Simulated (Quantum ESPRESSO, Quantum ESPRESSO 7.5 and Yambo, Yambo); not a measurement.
# Te2Mo (2H monolayer): bands and cutoff in G0W0 with Yambo

Wanted: a converged G0W0 gap of Te2Mo (2H monolayer), or an estimate of the limit.

Program: Quantum ESPRESSO 7.5 and Yambo 5.3.0. Level of theory: PBE and many-body steps on it, plane waves. Results are calculated unless marked as measured.

This is a report of a sequence of runs, with most program output left out.

### 1. The starting structure

The cell holds 3 atoms: 1 Mo and 2 Te. Cell: a = 3.560 Å, b = 3.560 Å, c = 17.000 Å, α = 90.0°, β = 90.0°, γ = 120.0°. Vacuum lies along c.

The structure was relaxed with PBE. The runs that relaxed it are not among those shown. Spin-orbit coupling is left out unless a step names it.

### 2. Empty states on the mesh, 6×6×1 mesh, 279 bands

This step: Quantum ESPRESSO 7.5; DFT, PBE, plane waves, norm-conserving pseudopotentials.

The sums over transitions need many empty states on a uniform mesh; this step solves for them.

Input file pw.in:

```
&control
  calculation = 'nscf'
  prefix = 'x'
  outdir = 'o'
  pseudo_dir = 'pseudo'
/
&system
  ibrav = 0
  nat = 3
  ntyp = 2
  ecutwfc = 88.0
  nbnd = 279
  force_symmorphic = .true.
/
&electrons
  conv_thr = 1e-9
  electron_maxstep = 80
  diago_full_acc = .true.
  diago_thr_init = 5e-6
/
ATOMIC_SPECIES
  Mo 95.95 Mo.upf
  Te 127.6 Te.upf
CELL_PARAMETERS angstrom
  3.5604221049 0.0000000003 0.0000000000
  -1.7802110527 3.0834159909 0.0000000000
  0.0000000000 0.0000000000 17.0000000000
ATOMIC_POSITIONS crystal
  Mo 0.3333333333 0.6666666667 0.5000000000
  Te 0.6666666667 0.3333333333 0.6064934401
  Te 0.6666666667 0.3333333333 0.3935065599
K_POINTS automatic
  6 6 1 0 0 0
```

Run with:

```console
$ OMP_NUM_THREADS=1 mpirun -n 4 pw.x -nk 4 -in pw.in > pw.out
```

Run time: 3.1 min. Hardware: 4 MPI ranks of Arm Neoverse V1, shared host; peak memory 1.9 GiB; 12 min of CPU time.

Numbers from this step:

```yaml
gap: 1.070 eV
k_of_the_valence_top: 0.3333, 0.3333, 0
k_of_the_conduction_bottom: 0.3333, 0.3333, 0
least_direct_gap: 1.070 eV
k_points_computed: 7
lowest_point_of_the_top_converged_band_above_the_valence_top: 65.7151 eV
```

On this mesh the gap is 1.070 eV.

The density comes from a self-consistent run that is not shown.

### 3. Conversion and set-up

This step: Yambo 5.3.0; conversion and set-up on PBE, plane waves, norm-conserving pseudopotentials.

The states are converted to the many-body program's format and the q mesh is built.

Run with:

```console
$ (cd o/x.save; p2y > p2y.log; mv SAVE ../..); yambo > setup.log
```

### 4. 82 bands, 81.6 eV

G0W0 replaces the xc potential by the self-energy, built once from these orbitals. Only a window of levels is corrected, while the sums run over the empty bands that the input names.

This step: G0W0 on PBE, plane waves, norm-conserving pseudopotentials.

Input file gw1.in:

```
HF_and_locXC
gw0
dyson
ppa
em1d
rim_cut
rim_w
RandQpts= 3000000
RandGvec= 100 RL
CUTGeo= "slab z"
RandGvecW= 9 RL
EXXRLvcs= 88 Ry
VXCRLvcs= 352 Ry
Chimod= "HARTREE"
% BndsRnXp
 1 | 82 |
%
NGsBlkXp= 6 Ry
% LongDrXp
 1 | 1 | 0 |
%
% GbndRnge
 1 | 82 |
%
DysSolver= "n"
ExtendOut
PPAPntXp= 27.21138 eV
% QPkrange
 7 | 7 | 30 | 33 |
 1 | 1 | 30 | 33 |
%
```

Run with:

```console
$ OMP_NUM_THREADS=1 mpirun -n 4 yambo -F gw1.in -J gw1 -C gw1 > gw1.log
```

Numbers from this step:

```yaml
g0w0_gap_on_the_points_computed: 1.735 eV
starting_gap_on_the_mesh: 1.070 eV
k_of_the_valence_top: 0.3333, 0.3333, 0
k_of_the_conduction_bottom: 0.3333, 0.3333, 0
least_direct_g0w0_gap_on_the_computed_points: 1.735 eV
z_at_the_valence_top: 0.7189
z_at_the_conduction_bottom: 0.7131
```

The gap on the mesh goes from 1.07 eV to 1.73 eV, a correction of +0.67 eV.

### 5. 146 bands, 108.8 eV

gw2.in, as its differences from gw1.in of step 4:

```diff
@@ -15,5 +15,5 @@
 % BndsRnXp
- 1 | 82 |
+ 1 | 146 |
 %
-NGsBlkXp= 6 Ry
+NGsBlkXp= 8 Ry
 % LongDrXp
@@ -22,3 +22,3 @@
 % GbndRnge
- 1 | 82 |
+ 1 | 146 |
 %
```

Run with:

```console
$ OMP_NUM_THREADS=1 mpirun -n 4 yambo -F gw2.in -J gw2 -C gw2 > gw2.log
```

This step gave:

* G0W0 gap on the points computed: 1.730 eV
* starting gap on the mesh: 1.070 eV
* k of the valence top: 0.3333, 0.3333, 0
* k of the conduction bottom: 0.3333, 0.3333, 0
* least direct G0W0 gap on the computed points: 1.730 eV
* Z at the valence top: 0.7216
* Z at the conduction bottom: 0.7151

Against G0W0 in Yambo (6×6×1 mesh, 82 bands, screening to 81.6 eV, Godby-Needs plasmon pole), the gap moves by −0.005 eV.

### 6. 279 bands, 136.1 eV

gw3.in, as its differences from gw2.in of step 5:

```diff
@@ -15,5 +15,5 @@
 % BndsRnXp
- 1 | 146 |
+ 1 | 279 |
 %
-NGsBlkXp= 8 Ry
+NGsBlkXp= 10 Ry
 % LongDrXp
@@ -22,3 +22,3 @@
 % GbndRnge
- 1 | 146 |
+ 1 | 279 |
 %
```

Run with:

```console
$ OMP_NUM_THREADS=1 mpirun -n 4 yambo -F gw3.in -J gw3 -C gw3 > gw3.log
```

Numbers from this step:

| Item | Value |
| --- | --- |
| G0W0 gap on the points computed | 1.701 eV |
| starting gap on the mesh | 1.070 eV |
| k of the valence top | 0.3333, 0.3333, 0 |
| k of the conduction bottom | 0.3333, 0.3333, 0 |
| least direct G0W0 gap on the computed points | 1.701 eV |

Against G0W0 in Yambo (6×6×1 mesh, 146 bands, screening to 108.8 eV, Godby-Needs plasmon pole), the gap moves by −0.029 eV.

### 7. The runs together

```
                run   mesh  bands  screening cutoff (eV)  DFT gap (eV)  gap on the mesh (eV)  direct (eV)
  82 bands, 81.6 eV  6×6×1     82                   81.6         1.070                 1.735        1.735
146 bands, 108.8 eV  6×6×1    146                  108.8         1.070                 1.730        1.730
279 bands, 136.1 eV  6×6×1    279                  136.1         1.070                 1.701        1.701
```

### 8. Summary of results

```yaml
82_bands_81p6_ev: 1.735 eV
146_bands_108p8_ev: 1.730 eV
279_bands_136p1_ev: 1.701 eV
known_limits: not at the basis limit; no spin-orbit coupling
```

**Reading.** From the first rung to the last the gap moves by −0.03 eV. The steps are not yet shrinking, so no limit is drawn. In the G0W0 runs levels were corrected at 2 k points alone, so a gap called «on the mesh» is the least over those, and an edge elsewhere would be missed. The many-body steps are scalar-relativistic: spin-orbit coupling is not in them.

[Paths, hosts, dates, memory and timing lines, banners, echoed tables and standing remarks are left out of the program output.]

[Logs are printed without paths, hosts, clocks, repeated set-up lines and the standing remarks that a program may print on its own settings, such as how far it seeks lower states.]

[Runs of the session that timed out or met a known fault of the program may be left out.]

[Hosts, paths, dates, database ids (printed as entryN), source tags and the programs' standing remarks are cut or masked in the printed files.]
